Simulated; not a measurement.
# Calculated records

```
! title: 1T-NiS2 monolayer in a perpendicular field
! method: plane-wave DFT, PBE-D3(BJ), built-in PAW (and 2 further levels or steps)
! program: unnamed code
! settings of one run: cutoff 420 eV, 18×18×1 k-mesh, smearing width 0.05 eV, 1 layers, stack 1T-NiS2 monolayer
! cost: 11 runs, 6.9 min in all on 2 threads of Arm Neoverse N1, shared host (the runs of this entry)
! notes: This run has no spin polarisation, although Ni can carry a moment. The program’s warnings: xc potential rough in thin density. Semilocal functionals give gaps that are too small, and excitons are not included. The main runs have no spin polarisation; a magnetic state could lie lower and would change these results.
! gap without field: 0.526 eV
! ionisation energy, upper face: 5.73 eV
! electron affinity, upper face: 5.21 eV
! equivalent conductor thickness, atoms held: 4.50 Å
! equivalent conductor thickness, atoms relaxed: 4.50 Å
CELL_PARAMETERS angstrom
3.31619 0.00000 0.00000
-1.65810 2.87191 0.00000
0.00000 0.00000 20.35915
ATOMIC_POSITIONS crystal
S 0.66667 0.33333 0.44206
Ni 0.00000 0.00000 0.50000
S 0.33333 0.66667 0.55794
```

[Logs are printed without paths, hosts, clocks, repeated set-up lines and the standing remarks that a program may print on its own settings, such as how far it seeks lower states.]

[Hosts, paths, dates, database ids (printed as entryN), source tags and the programs' standing remarks are cut or masked in the printed files.]

[Maps of the electrostatic potential energy from the program leave out the sawtooth potential of an applied field or a dipole correction, so their vacuum need not be flat; planar profiles and work functions include it.]
